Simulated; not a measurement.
## Co(0001) / 5.5 Å vacuum / Co(0001) under bias

Aim: the current through Co(0001) / 5.5 Å vacuum / Co(0001) against voltage, with the density solved under bias.

Method: plane-wave DFT, PBE, PAW files, collinear spin; density and current solved under bias between two reservoirs (Landauer), atoms on ideal sites; PAW set soft_1.

## 1. The structure

The cell holds 24 atoms: 24 Co. Cell: a = 2.505 Å, b = 2.505 Å, c = 64.482 Å, α = 90.0°, β = 90.0°, γ = 120.0°. It derives from Co. Regions: left lead, 12 atoms (12 Co); right lead, 12 atoms (12 Co). Vacuum lies along c.

## 2. Parallel moments

The density is solved on a 9×9 mesh with one point along the slab's normal, since vacuum closes the cell; the transmission takes a finer 24×24 mesh, because tunnelling weighs small parts of the zone. The current is taken at 300 K, and the energy step of 0.036 eV resolves that Fermi function; the density is filled with the wider smearing of 0.1 eV, which the coarser mesh needs. The outer part of each lead acts as a reservoir.

Contents of input.yaml:

```yaml
crystal:
  lattice:
    - [2.5054, 0.0, 0.0]
    - [-1.2527, 2.1697400466, 0.0]
    - [0.0, 0.0, 64.4823]
  atoms:
    - { symbol: Co, position: [0.3333333333, 0.6666666667, 0.1085569218], spin: 2.0 }
    - { symbol: Co, position: [0.6666666667, 0.3333333333, 0.1402656233], spin: 2.0 }
    - { symbol: Co, position: [0.3333333333, 0.6666666667, 0.1719743247], spin: 2.0 }
    - { symbol: Co, position: [0.6666666667, 0.3333333333, 0.2036830262], spin: 2.0 }
    - { symbol: Co, position: [0.3333333333, 0.6666666667, 0.2353917277], spin: 2.0 }
    - { symbol: Co, position: [0.6666666667, 0.3333333333, 0.2671004291], spin: 2.0 }
    - { symbol: Co, position: [0.3333333333, 0.6666666667, 0.2988091306], spin: 2.0 }
    - { symbol: Co, position: [0.6666666667, 0.3333333333, 0.330517832], spin: 2.0 }
    - { symbol: Co, position: [0.3333333333, 0.6666666667, 0.3622265335], spin: 2.0 }
    - { symbol: Co, position: [0.6666666667, 0.3333333333, 0.3939352349], spin: 2.0 }
    - { symbol: Co, position: [0.3333333333, 0.6666666667, 0.4256439364], spin: 2.0 }
    - { symbol: Co, position: [0.6666666667, 0.3333333333, 0.4573526379], spin: 2.0 }
    - { symbol: Co, position: [0.6666666667, 0.3333333333, 0.5426473621], spin: 2.0 }
    - { symbol: Co, position: [0.3333333333, 0.6666666667, 0.5743560636], spin: 2.0 }
    - { symbol: Co, position: [0.6666666667, 0.3333333333, 0.6060647651], spin: 2.0 }
    - { symbol: Co, position: [0.3333333333, 0.6666666667, 0.6377734665], spin: 2.0 }
    - { symbol: Co, position: [0.6666666667, 0.3333333333, 0.669482168], spin: 2.0 }
    - { symbol: Co, position: [0.3333333333, 0.6666666667, 0.7011908694], spin: 2.0 }
    - { symbol: Co, position: [0.6666666667, 0.3333333333, 0.7328995709], spin: 2.0 }
    - { symbol: Co, position: [0.3333333333, 0.6666666667, 0.7646082723], spin: 2.0 }
    - { symbol: Co, position: [0.6666666667, 0.3333333333, 0.7963169738], spin: 2.0 }
    - { symbol: Co, position: [0.3333333333, 0.6666666667, 0.8280256753], spin: 2.0 }
    - { symbol: Co, position: [0.6666666667, 0.3333333333, 0.8597343767], spin: 2.0 }
    - { symbol: Co, position: [0.3333333333, 0.6666666667, 0.8914430782], spin: 2.0 }
magnetization:
  spin_polarized: true
kpoints:
  mp_grid: { grid: [9, 9, 1] }
hamiltonian:
  xc: pbe
  pseudopotentials: { kind: paw, paw: { folder: soft_1 } }
scf:
  occupations: { method: fermi_dirac, width: 0.1 }
  max_iter: 80
output:
  current_voltage:
    leads: [[5, 7], [17, 19]]
    bias: [0.2, 0.5, 1.0]
    kmesh: [24, 24]
    de: 0.036
    electrode_ends: [11, 12]
  write_potential: true
  write_density: true
  volumetric_format: npy
```

The run is started by

```sh
dft run input.yaml --threads 4 --pin off --max-ram 15360MiB --backend cpu --events-out ev --progress --plain --runs-dir out
```

Numbers of over 12 decimals in the logs are rounded to 6 here.

Log:

```text
Engine: dft, aarch64-unknown-linux-gnu
Pseudopotentials: kind: paw
Pseudopotential: Co, paw, valence charge 17, recommended cutoff 420 eV (normal), soft_1/Co.paw
Functional definition: PBE
  parameter kappa = 0.804
  parameter beta = 0.066725
  exchange = pbe_x(kappa = kappa, mu = beta*pi^2/3)
  correlation = pbe_c(beta = beta)
Crystal: 24 atoms, lattice volume = 350.530 Å³
Basis set: ecut = 420 eV, 6809 PW (Γ)
Bands: 274, of which v1, the nominal top of the filled ones, is band 204 counted from 1 (203 counted from 0)
Symmetry: 12 space group operations
Space group: P-6m2 (ITA 187), of the structure as read, at distance tolerance 7.1e-5 Å
Magnetic group: BNS 187.209 (UNI 1439), of the structure as read, at distance tolerance 7.1e-5 Å
k-points: 12 of 81 (time reversal used)
Non-local potential: Co, projectors of the file, l = 0: 3, l = 1: 2, l = 2: 3, l = 3: 1
PAW form: soft (Blöchl's): semilocal exchange-correlation on the pseudo side does not see the compensation charge
PAW one-centre angular grid: Co, 590 points (default); XC on 64 Gauss nodes
Initial density: superposition of atomic densities (neutral atoms: chi_scale 0, normalization atom)
Starting moments: Σ|m| = 48 μB on 24 of 24 sites
Initial wavefunctions: pseudopotential atomic-orbital guess
Functional: x = pbe(κ = 0.804, μ = 0.219515), c = pbe(β = 0.066725)
SCF iter   1: F=—  HF=-123016.559259 eV  |F-HF|=—  |Δ(HF+E_count)|=         —  Δρ=5.27e-2 (↑3.08e-2 ↓5.27e-2)  dr2=4.69e1  dr2_m=1.32e0  M=42.842 μB ∫|m|=44.472 μB  β_m=0.30  ethr=3.10e-3  ⟨swp⟩=6.7  Hψ=25745  notcnv=0  defer=403
Mixer restart at iter 1: flushing history
preconditioner: auto → LDOS  [metal: Δε(μ)=0.000 eV  Ē_g=8.265 eV  σ=0.100 eV  W_gap=0.00  n_scr=56 (ndim 8)  ℏωp=29.1 eV  f_vac=0.214  D(μ)=26.24/eV (n_scr^D=356)]
spin=Collinear: LDOS preconditioning applied to the charge; magnetization (m = ρ↑ − ρ↓) channel mixes plain (no charge-response kernel on spin).
SCF iter   2: F=—  HF=-123009.875950 eV  |F-HF|=—  |Δ(HF+E_count)|=    6.68e0  Δρ=2.75e-2 (↑2.75e-2 ↓1.34e-2)  dr2=4.31e0  dr2_m=7.12e-1  M=42.727 μB ∫|m|=44.899 μB  β_m=0.30  ethr=3.10e-3  ⟨swp⟩=2.8  Hψ=11007  notcnv=0  defer=768
SCF iter   3: F=—  HF=-123015.892586 eV  |F-HF|=—  |Δ(HF+E_count)|=    6.02e0  Δρ=1.55e-2 (↑1.55e-2 ↓9.50e-3)  dr2=1.40e0  dr2_m=2.31e-1  M=41.790 μB ∫|m|=44.334 μB  β_m=0.50  ethr=1.06e-3  ⟨swp⟩=2.7  Hψ=9200  notcnv=0  defer=770
SCF iter   4: F=—  HF=-123023.439488 eV  |F-HF|=—  |Δ(HF+E_count)|=    7.55e0  Δρ=1.19e-2 (↑5.71e-3 ↓1.19e-2)  dr2=4.71e-1  dr2_m=1.10e-1  M=39.726 μB ∫|m|=43.257 μB  β_m=0.75  ethr=3.42e-4  ⟨swp⟩=2.7  Hψ=10475  notcnv=0  defer=770
SCF iter   5: F=—  HF=-123025.037254 eV  |F-HF|=—  |Δ(HF+E_count)|=    1.60e0  Δρ=5.86e-3 (↑5.17e-3 ↓5.86e-3)  dr2=4.98e-1  dr2_m=1.75e-2  M=38.660 μB ∫|m|=42.729 μB  β_m=0.77  ethr=1.16e-4  ⟨swp⟩=2.2  Hψ=11640  notcnv=0  defer=776
SCF iter   6: F=—  HF=-123025.016423 eV  |F-HF|=—  |Δ(HF+E_count)|=   2.08e-2  Δρ=7.16e-3 (↑6.33e-3 ↓7.16e-3)  dr2=3.67e-1  dr2_m=5.90e-3  M=38.242 μB ∫|m|=42.577 μB  β_m=0.62  ethr=1.16e-4  ⟨swp⟩=2.3  Hψ=12467  notcnv=0  defer=811
SCF iter   7: F=—  HF=-123025.027737 eV  |F-HF|=—  |Δ(HF+E_count)|=   1.13e-2  Δρ=1.74e-3 (↑1.74e-3 ↓1.73e-3)  dr2=2.64e-2  dr2_m=3.50e-4  M=38.368 μB ∫|m|=42.617 μB  β_m=0.58  ethr=9.01e-5  ⟨swp⟩=2.0  Hψ=9953  notcnv=0  defer=816
SCF iter   8: F=—  HF=-123025.031893 eV  |F-HF|=—  |Δ(HF+E_count)|=   4.16e-3  Δρ=6.01e-4 (↑6.01e-4 ↓2.90e-4)  dr2=2.01e-3  dr2_m=1.06e-4  M=38.428 μB ∫|m|=42.645 μB  β_m=0.63  ethr=6.48e-6  ⟨swp⟩=2.3  Hψ=11071  notcnv=0  defer=810
SCF iter   9: F=—  HF=-123025.032179 eV  |F-HF|=—  |Δ(HF+E_count)|=   2.86e-4  Δρ=2.38e-4 (↑2.38e-4 ↓1.31e-4)  dr2=3.88e-4  dr2_m=3.56e-5  M=38.441 μB ∫|m|=42.652 μB  β_m=0.60  ethr=4.93e-7  ⟨swp⟩=2.1  Hψ=9968  notcnv=0  defer=810
SCF iter  10: F=—  HF=-123025.032115 eV  |F-HF|=—  |Δ(HF+E_count)|=   6.45e-5  Δρ=7.70e-5 (↑6.55e-5 ↓7.70e-5)  dr2=3.23e-5  dr2_m=8.47e-6  M=38.442 μB ∫|m|=42.652 μB  β_m=0.67  ethr=9.51e-8  ⟨swp⟩=2.2  Hψ=9680  notcnv=0  defer=810
SCF iter  11: F=—  HF=-123025.032116 eV  |F-HF|=—  |Δ(HF+E_count)|=   1.72e-6  Δρ=6.68e-5 (↑4.50e-5 ↓6.68e-5)  dr2=2.88e-5  dr2_m=1.28e-6  M=38.440 μB ∫|m|=42.651 μB  β_m=0.60  ethr=7.91e-9  ⟨swp⟩=3.0  Hψ=13089  notcnv=0  defer=810
SCF iter  12: F=—  HF=-123025.032126 eV  |F-HF|=—  |Δ(HF+E_count)|=   9.72e-6  Δρ=1.37e-5 (↑1.31e-5 ↓1.37e-5)  dr2=1.67e-6  dr2_m=2.25e-7  M=38.438 μB ∫|m|=42.651 μB  β_m=0.67  ethr=7.05e-9  ⟨swp⟩=2.0  Hψ=9065  notcnv=0  defer=810
SCF iter  13: F=—  HF=-123025.032127 eV  |F-HF|=—  |Δ(HF+E_count)|=   4.26e-7  Δρ=1.12e-5 (↑1.12e-5 ↓7.67e-6)  dr2=1.18e-6  dr2_m=7.18e-8  M=38.437 μB ∫|m|=42.650 μB  β_m=0.61  ethr=4.10e-10  ⟨swp⟩=2.8  Hψ=12913  notcnv=0  defer=810
SCF iter  14: F=—  HF=-123025.032127 eV  |F-HF|=—  |Δ(HF+E_count)|=   6.51e-8  Δρ=4.31e-6 (↑3.91e-6 ↓4.31e-6)  dr2=1.42e-7  dr2_m=2.77e-8  M=38.437 μB ∫|m|=42.650 μB  β_m=0.71  ethr=2.90e-10  ⟨swp⟩=2.2  Hψ=9951  notcnv=0  defer=810
SCF iter  15: F=—  HF=-123025.032127 eV  |F-HF|=—  |Δ(HF+E_count)|=   6.77e-8  Δρ=3.58e-6 (↑3.58e-6 ↓3.02e-6)  dr2=1.38e-7  dr2_m=6.83e-9  M=38.437 μB ∫|m|=42.650 μB  β_m=0.56  ethr=3.49e-11  ⟨swp⟩=3.3  Hψ=13852  notcnv=0  defer=810
SCF iter  16: F=-123025.032127 eV  HF=-123025.032127 eV  |F-HF|=3.93e-8  |Δ(HF+E_count)|=   2.17e-8  Δρ=1.69e-6 (↑1.10e-6 ↓1.69e-6)  dr2=4.33e-8  dr2_m=1.73e-9  M=38.437 μB ∫|m|=42.650 μB  ethr=2.45e-11  ⟨swp⟩=12.3  Hψ=34001  notcnv=0
SCF 1 converged in 16 iterations: F = -123025.032127 eV  dr2 = 4.33e-8
  greatest PAW one-centre occupation: 1.001 electrons in one spin orbital (limit 2), on the Co atom at site 12 (counted from 0), in its partial waves of l = 1
bias +0 V, iteration  1: dr2 9.03e-2 eV, mean Fermi level 12.7203 eV
bias +0 V, iteration  2: dr2 4.02e-2 eV, mean Fermi level 12.7216 eV
bias +0 V, iteration  3: dr2 6.22e-3 eV, mean Fermi level 12.7187 eV
bias +0 V, iteration  4: dr2 1.47e-3 eV, mean Fermi level 12.7243 eV
bias +0 V, iteration  5: dr2 4.20e-4 eV, mean Fermi level 12.7227 eV
bias +0 V, iteration  6: dr2 5.74e-5 eV, mean Fermi level 12.7207 eV
bias +0 V, iteration  7: dr2 2.14e-5 eV, mean Fermi level 12.7210 eV
bias +0 V, iteration  8: dr2 2.14e-5 eV, mean Fermi level 12.7216 eV
bias +0 V, iteration  9: dr2 3.80e-6 eV, mean Fermi level 12.7218 eV
bias +0 V, iteration 10: dr2 5.91e-7 eV, mean Fermi level 12.7218 eV
bias +0 V, iteration 11: dr2 1.08e-6 eV, mean Fermi level 12.7218 eV
bias +0 V, iteration 12: dr2 8.92e-7 eV, mean Fermi level 12.7218 eV
bias +0 V, iteration 13: dr2 4.88e-7 eV, mean Fermi level 12.7217 eV
bias +0 V, iteration 14: dr2 3.64e-8 eV, mean Fermi level 12.7217 eV
bias +0.2 V, iteration  1: dr2 1.80e2 eV, mean Fermi level 12.7207 eV
bias +0.2 V, iteration  2: dr2 6.51e1 eV, mean Fermi level 12.7232 eV
bias +0.2 V, iteration  3: dr2 1.40e-1 eV, mean Fermi level 12.7217 eV
bias +0.2 V, iteration  4: dr2 9.83e-2 eV, mean Fermi level 12.7212 eV
bias +0.2 V, iteration  5: dr2 2.34e-2 eV, mean Fermi level 12.7250 eV
bias +0.2 V, iteration  6: dr2 2.69e-2 eV, mean Fermi level 12.7220 eV
bias +0.2 V, iteration  7: dr2 2.59e-3 eV, mean Fermi level 12.7227 eV
bias +0.2 V, iteration  8: dr2 8.67e-4 eV, mean Fermi level 12.7201 eV
bias +0.2 V, iteration  9: dr2 4.62e-4 eV, mean Fermi level 12.7221 eV
bias +0.2 V, iteration 10: dr2 5.67e-5 eV, mean Fermi level 12.7217 eV
bias +0.2 V, iteration 11: dr2 3.72e-5 eV, mean Fermi level 12.7216 eV
bias +0.2 V, iteration 12: dr2 1.05e-5 eV, mean Fermi level 12.7216 eV
bias +0.2 V, iteration 13: dr2 2.09e-6 eV, mean Fermi level 12.7217 eV
bias +0.2 V, iteration 14: dr2 1.00e-6 eV, mean Fermi level 12.7216 eV
bias +0.2 V, iteration 15: dr2 5.65e-7 eV, mean Fermi level 12.7217 eV
bias +0.2 V, iteration 16: dr2 1.53e-7 eV, mean Fermi level 12.7217 eV
bias +0.2 V, iteration 17: dr2 3.83e-8 eV, mean Fermi level 12.7217 eV
bias +0.5 V, iteration  1: dr2 4.57e1 eV, mean Fermi level 12.7214 eV
bias +0.5 V, iteration  2: dr2 1.60e1 eV, mean Fermi level 12.7231 eV
bias +0.5 V, iteration  3: dr2 2.92e-2 eV, mean Fermi level 12.7220 eV
bias +0.5 V, iteration  4: dr2 1.10e-2 eV, mean Fermi level 12.7226 eV
bias +0.5 V, iteration  5: dr2 3.06e-3 eV, mean Fermi level 12.7225 eV
bias +0.5 V, iteration  6: dr2 1.37e-3 eV, mean Fermi level 12.7214 eV
bias +0.5 V, iteration  7: dr2 2.22e-3 eV, mean Fermi level 12.7222 eV
bias +0.5 V, iteration  8: dr2 1.10e-3 eV, mean Fermi level 12.7216 eV
bias +0.5 V, iteration  9: dr2 5.45e-5 eV, mean Fermi level 12.7221 eV
[...]
bias +1 V, iteration  2: dr2 1.04e-2 eV, mean Fermi level 12.7209 eV
bias +1 V, iteration  3: dr2 1.29e-3 eV, mean Fermi level 12.7215 eV
bias +1 V, iteration  4: dr2 3.89e-4 eV, mean Fermi level 12.7203 eV
bias +1 V, iteration  5: dr2 5.00e-4 eV, mean Fermi level 12.7210 eV
bias +1 V, iteration  6: dr2 3.98e-4 eV, mean Fermi level 12.7209 eV
bias +1 V, iteration  7: dr2 2.40e-5 eV, mean Fermi level 12.7209 eV
bias +1 V, iteration  8: dr2 9.09e-6 eV, mean Fermi level 12.7208 eV
bias +1 V, iteration  9: dr2 3.57e-6 eV, mean Fermi level 12.7208 eV
bias +1 V, iteration 10: dr2 1.65e-6 eV, mean Fermi level 12.7207 eV
bias +1 V, iteration 11: dr2 1.02e-6 eV, mean Fermi level 12.7207 eV
bias +1 V, iteration 12: dr2 3.28e-7 eV, mean Fermi level 12.7208 eV
bias +1 V, iteration 13: dr2 6.87e-8 eV, mean Fermi level 12.7207 eV
transmission: 420 of 4148 steps passed
transmission: 836 of 4148 steps passed
[...]
transmission: 4148 of 4148 steps passed
WARN: The output density's exchange-correlation potential varies sharply where the density is thin. Do not read a vacuum level from v_tot or v_xc, or from such a field of the output density. On a cell that repeats whose density bears no net charge and no dipole along the vacuum's axis use v_es (v_loc + v_h of the components); under efield.dipole_correction with no amplitude use v_es + v_field, which holds any externa [...]
SCF converged after 16 iterations
Magnetization: 38.4372 μB (223.2186 up, 184.7814 down)
Absolute magnetization: 42.6981 μB (∫|ρ↑−ρ↓|, with the PAW one-centre terms)
Spin contamination: 0.7637 ħ² per cell (⟨S²⟩ above its minimum at these occupations)
Per-site moments (μB) at R_I (Å): [(1.770768, 1.033141), (1.688562, 1.033141), (1.650748, 1.033141), (1.656352, 1.033141), (1.656229, 1.033141), (1.653183, 1.033141), (1.653360, 1.033141), (1.656337, 1.033141), (1.656179, 1.033141), (1.650163, 1.033141), (1.688194, 1.033141), (1.769664, 1.033141), (1.769664, 1.033141), (1.688194, 1.033141), (1.650163, 1.033141), (1.656179, 1.033141), (1.656337, 1.033141), (1.653360, 1.033141), (1.653183, 1.033141), (1.656229, 1.033141), (1.656352, 1.033141), (1.650748, 1.033141), (1.688562, 1.033141), (1.770768, 1.033141)]
Free energy (F): -123025.032127 eV
Harris-Foulkes:  -123025.032127 eV  (|F-HF|=3.93e-8)
Internal energy: -123024.219199 eV  (E = F + TS)
E sigma→0 (E₀):  -123024.625663 eV
Entropy (-TS):   -0.812927 eV (-33.872 meV/atom)
Fermi energy:    12.718186 eV
--- Per-component energies (eV) ---
  E_band       = -8277.712642
  E_kinetic    = 6984.919052
  E_local      = -884884.515125  (includes V_loc(G=0)·N_el)
  E_nonlocal   = 10429.295154
  E_hartree    = 437666.127196
  E_xc         = -2202.077011
  E_vxc        = -2833.344700  (∫ρ·V_xc dr)
  E_paw        = -37720.155207  (= ΣΔE_a)
  E_vpaw       = -13306.495102  (= ΣTr[D̂ρ^β])
  E_aug_tail   = -0.000367  (compensation charges beyond the density's cutoff)
  E_ewald      = 346702.187108
  E_smearing   = -0.812927  (= −TS)
  E_closure    = -0.000000  (closes the sum)
  Σ components = -123025.032127   (vs F -123025.032127, Δ=0.00e0)
--- Band table (eV; the first three rows and the last of 24) ---
  k-point 0 ↑: bands = [... 200 lower, 11.1827, 11.1827, 11.1827, 11.1827, 11.3336, 11.3336, 11.3336, 11.3336, ... 66 higher]
  k-point 1 ↑: bands = [... 200 lower, 10.9852, 10.9852, 11.0461, 11.0673, 11.1393, 11.1393, 11.1506, 11.1760, ... 66 higher]
  k-point 2 ↑: bands = [... 200 lower, 11.0868, 11.0868, 11.1264, 11.1265, 11.2002, 11.2002, 11.2278, 11.2371, ... 66 higher]
  k-point 11 ↓: bands = [... 200 lower, 13.6098, 13.6100, 13.6575, 13.6576, 13.6576, 13.6578, 13.6649, 13.6650, ... 66 higher]
--- Current–voltage curve ---
  leads      : [5, 7] from 7.00 to 29.49 and [17, 19] from 34.99 to 57.48 Å, reservoirs outside 21.31 and 43.17
  electrodes : end at 29.49 and 34.99 Å
  density    : 291 bands, filled at a thermal energy of 1.000e-1 eV; current at 300 K
  bias (V)   current (A)   every other point   every other energy   edges, levels   drop (V)   electrons moved   misfit (meV)   iterations
        +0      0.0000e0            0.0000e0             0.0000e0        0.0000e0     +0.000            0.00e0           46.4   14
      +0.2     3.4705e-7           3.1482e-7            3.4464e-7       8.1947e-9     +0.196           1.87e-3           47.6   17
      +0.5     6.9000e-7           6.5266e-7            6.8827e-7       1.5191e-8     +0.492           4.56e-3           51.1   16
        +1     1.3663e-6           1.4294e-6            1.3919e-6       8.3094e-8     +0.985           1.00e-2           51.4   13
  At 0 V the conductance is 2.6835e-6 S, 4.9365e13 S/m².
```

It took 40 min on 4 threads of Arm Neoverse V1, shared host; peak memory 3.6 GiB.

The column dr2 measures how far the density is from self-consistency, as an energy; F and HF (Harris–Foulkes) agree once it is small.

This step gave:

```
free energy                               : -123025.0321 eV
energy at zero smearing                   : -123024.6257 eV
Fermi energy                              : 12.72 eV
magnetization                             : 38.44 μB
absolute magnetization                    : 42.70 μB
conductance at 0 V                        : 4.94e13 S/m²
conductance at 0 V per cell               : 0.03463 G₀
current at 0.2 V                          : 3.47e-7 A
voltage drop at 0.2 V                     : 0.1959 V
current at 0.5 V                          : 6.90e-7 A
voltage drop at 0.5 V                     : 0.4919 V
current at 1 V                            : 1.37e-6 A
voltage drop at 1 V                       : 0.9849 V
cell area                                 : 5.436 Å²
I/V at the lowest positive bias, per cell : 0.02240 G₀
```

Cell area 5.436 Å². Current through one cell against bias:

```csv
bias (V),I (μA),current ampere up (μA),current_ampere down (μA)
0.000,0,0,0
0.200,0.347,0.163,0.184
0.500,0.690,0.362,0.328
1.000,1.37,0.634,0.732
```

Curves for up to five of the biases; the window between the two Fermi levels is ±V/2. Table of transmission per spin, zone mean, spin up by energy, zero at the mean Fermi level; read off at these points:

```csv
energy (eV),0 V,0.2 V,0.5 V,1 V
-0.792,-,-,-,0.0114
-0.720,-,-,-,0.0137
-0.648,-,-,-,0.0131
-0.540,-,-,0.0104,0.0101
-0.468,-,-,0.0114,0.0120
-0.396,-,-,0.0126,0.0122
-0.324,-,0.0138,0.0140,0.0108
-0.252,0.0154,0.0154,0.0157,0.0118
-0.144,0.0183,0.0184,0.0186,0.0133
-0.072,0.0209,0.0210,0.0151,0.0154
0.000,0.0240,0.0239,0.0167,0.0175
0.072,0.0279,0.0182,0.0188,0.0202
0.108,0.0296,0.0192,0.0198,0.0219
0.144,0.0203,0.0203,0.0211,0.0170
0.252,0.0241,0.0242,0.0255,0.0209
0.324,-,0.0274,0.0296,0.0239
0.396,-,-,0.0242,0.0186
0.468,-,-,0.0275,0.0207
0.540,-,-,0.0319,0.0232
0.648,-,-,-,0.0282
0.720,-,-,-,0.0330
0.792,-,-,-,0.0415
```

Curves for up to five of the biases; the window between the two Fermi levels is ±V/2. Table of transmission per spin, zone mean, spin down by energy, zero at the mean Fermi level; read off at these points:

```csv
energy (eV),0 V,0.2 V,0.5 V,1 V
-0.792,-,-,-,0.00776
-0.684,-,-,-,0.0188
-0.576,-,-,-,0.0194
-0.468,-,-,0.0285,0.0232
-0.324,-,0.0208,0.0122,0.0186
-0.216,0.0500,0.0124,0.0128,0.0267
-0.144,0.0648,0.0350,0.0137,0.0145
-0.108,0.0590,0.0373,0.00507,0.0126
-0.072,0.0691,0.0258,0.00853,0.0174
0.000,0.0391,0.0211,0.0156,0.0220
0.108,0.0318,0.0306,0.0180,0.0118
0.216,0.0235,0.0130,0.0215,0.0153
0.324,-,0.0129,0.0140,0.0146
0.468,-,-,0.0114,0.0186
0.576,-,-,-,0.0154
0.684,-,-,-,0.0149
0.792,-,-,-,0.0164
```

The open channels of the leads at 0 V, zone mean by energy, zero at the Fermi level:

```csv
energy (eV),channels left up,channels_left down,channels right up,channels_right down
-0.288,0.533,1.16,0.533,1.16
-0.252,0.531,1.30,0.531,1.30
-0.216,0.573,1.25,0.573,1.25
-0.180,0.594,1.30,0.594,1.30
-0.144,0.583,1.30,0.583,1.30
-0.108,0.583,1.34,0.583,1.34
-0.072,0.583,1.27,0.583,1.27
-0.036,0.583,1.32,0.583,1.32
0.000,0.583,1.26,0.583,1.26
0.036,0.583,1.35,0.583,1.35
0.072,0.573,1.32,0.573,1.32
0.108,0.573,1.31,0.573,1.31
0.144,0.562,1.29,0.562,1.29
0.180,0.542,1.28,0.542,1.28
0.216,0.562,1.27,0.562,1.27
0.252,0.604,1.24,0.604,1.24
0.288,0.604,1.20,0.604,1.20
```

Hartree potential energy less that at 0 V, planar mean against z:

```csv
z (Å),0.2 V (eV),0.5 V (eV),1 V (eV)
2,0.0378,0.0957,0.190
4,0.0753,0.189,0.377
6,0.101,0.252,0.502
8,0.1000,0.250,0.499
10,0.0999,0.250,0.499
12,0.0997,0.250,0.498
14,0.0995,0.249,0.497
16,0.0990,0.248,0.496
18,0.0986,0.248,0.494
20,0.0981,0.247,0.493
22,0.0978,0.247,0.493
24,0.0970,0.245,0.491
26,0.0970,0.245,0.492
28,0.0956,0.241,0.487
30,0.0959,0.237,0.487
32,0.0150,0.0259,0.0840
34,-0.0875,-0.222,-0.453
36,-0.0941,-0.238,-0.481
38,-0.0960,-0.241,-0.485
40,-0.0970,-0.243,-0.489
42,-0.0977,-0.244,-0.490
44,-0.0981,-0.245,-0.491
46,-0.0986,-0.246,-0.493
48,-0.0989,-0.247,-0.495
50,-0.0996,-0.248,-0.498
52,-0.0999,-0.249,-0.499
54,-0.100,-0.250,-0.501
56,-0.100,-0.250,-0.501
58,-0.101,-0.251,-0.504
60,-0.0835,-0.208,-0.421
62,-0.0469,-0.116,-0.237
64,-0.00923,-0.0218,-0.0468
```

The biased cycles converged, and the potential of a lead differs from one period to the next by at most 51 meV, more than the few hundredths of an eV wanted.

By hand: at 1 V the transmission averages 0.0179 per spin between −V/2 and V/2, so I ≈ G0 T V = 7.748×10⁻⁵ S × 0.0179 × 1 V = 1.4e-6 A, against 1.4e-6 A from the program's sum.

(Part 1 of 2 ends here.)

[Logs are printed without paths, hosts, clocks, repeated set-up lines and the standing remarks that a program may print on its own settings, such as how far it seeks lower states.]

[Hosts, paths, dates, database ids (printed as entryN), source tags and the programs' standing remarks are cut or masked in the printed files.]
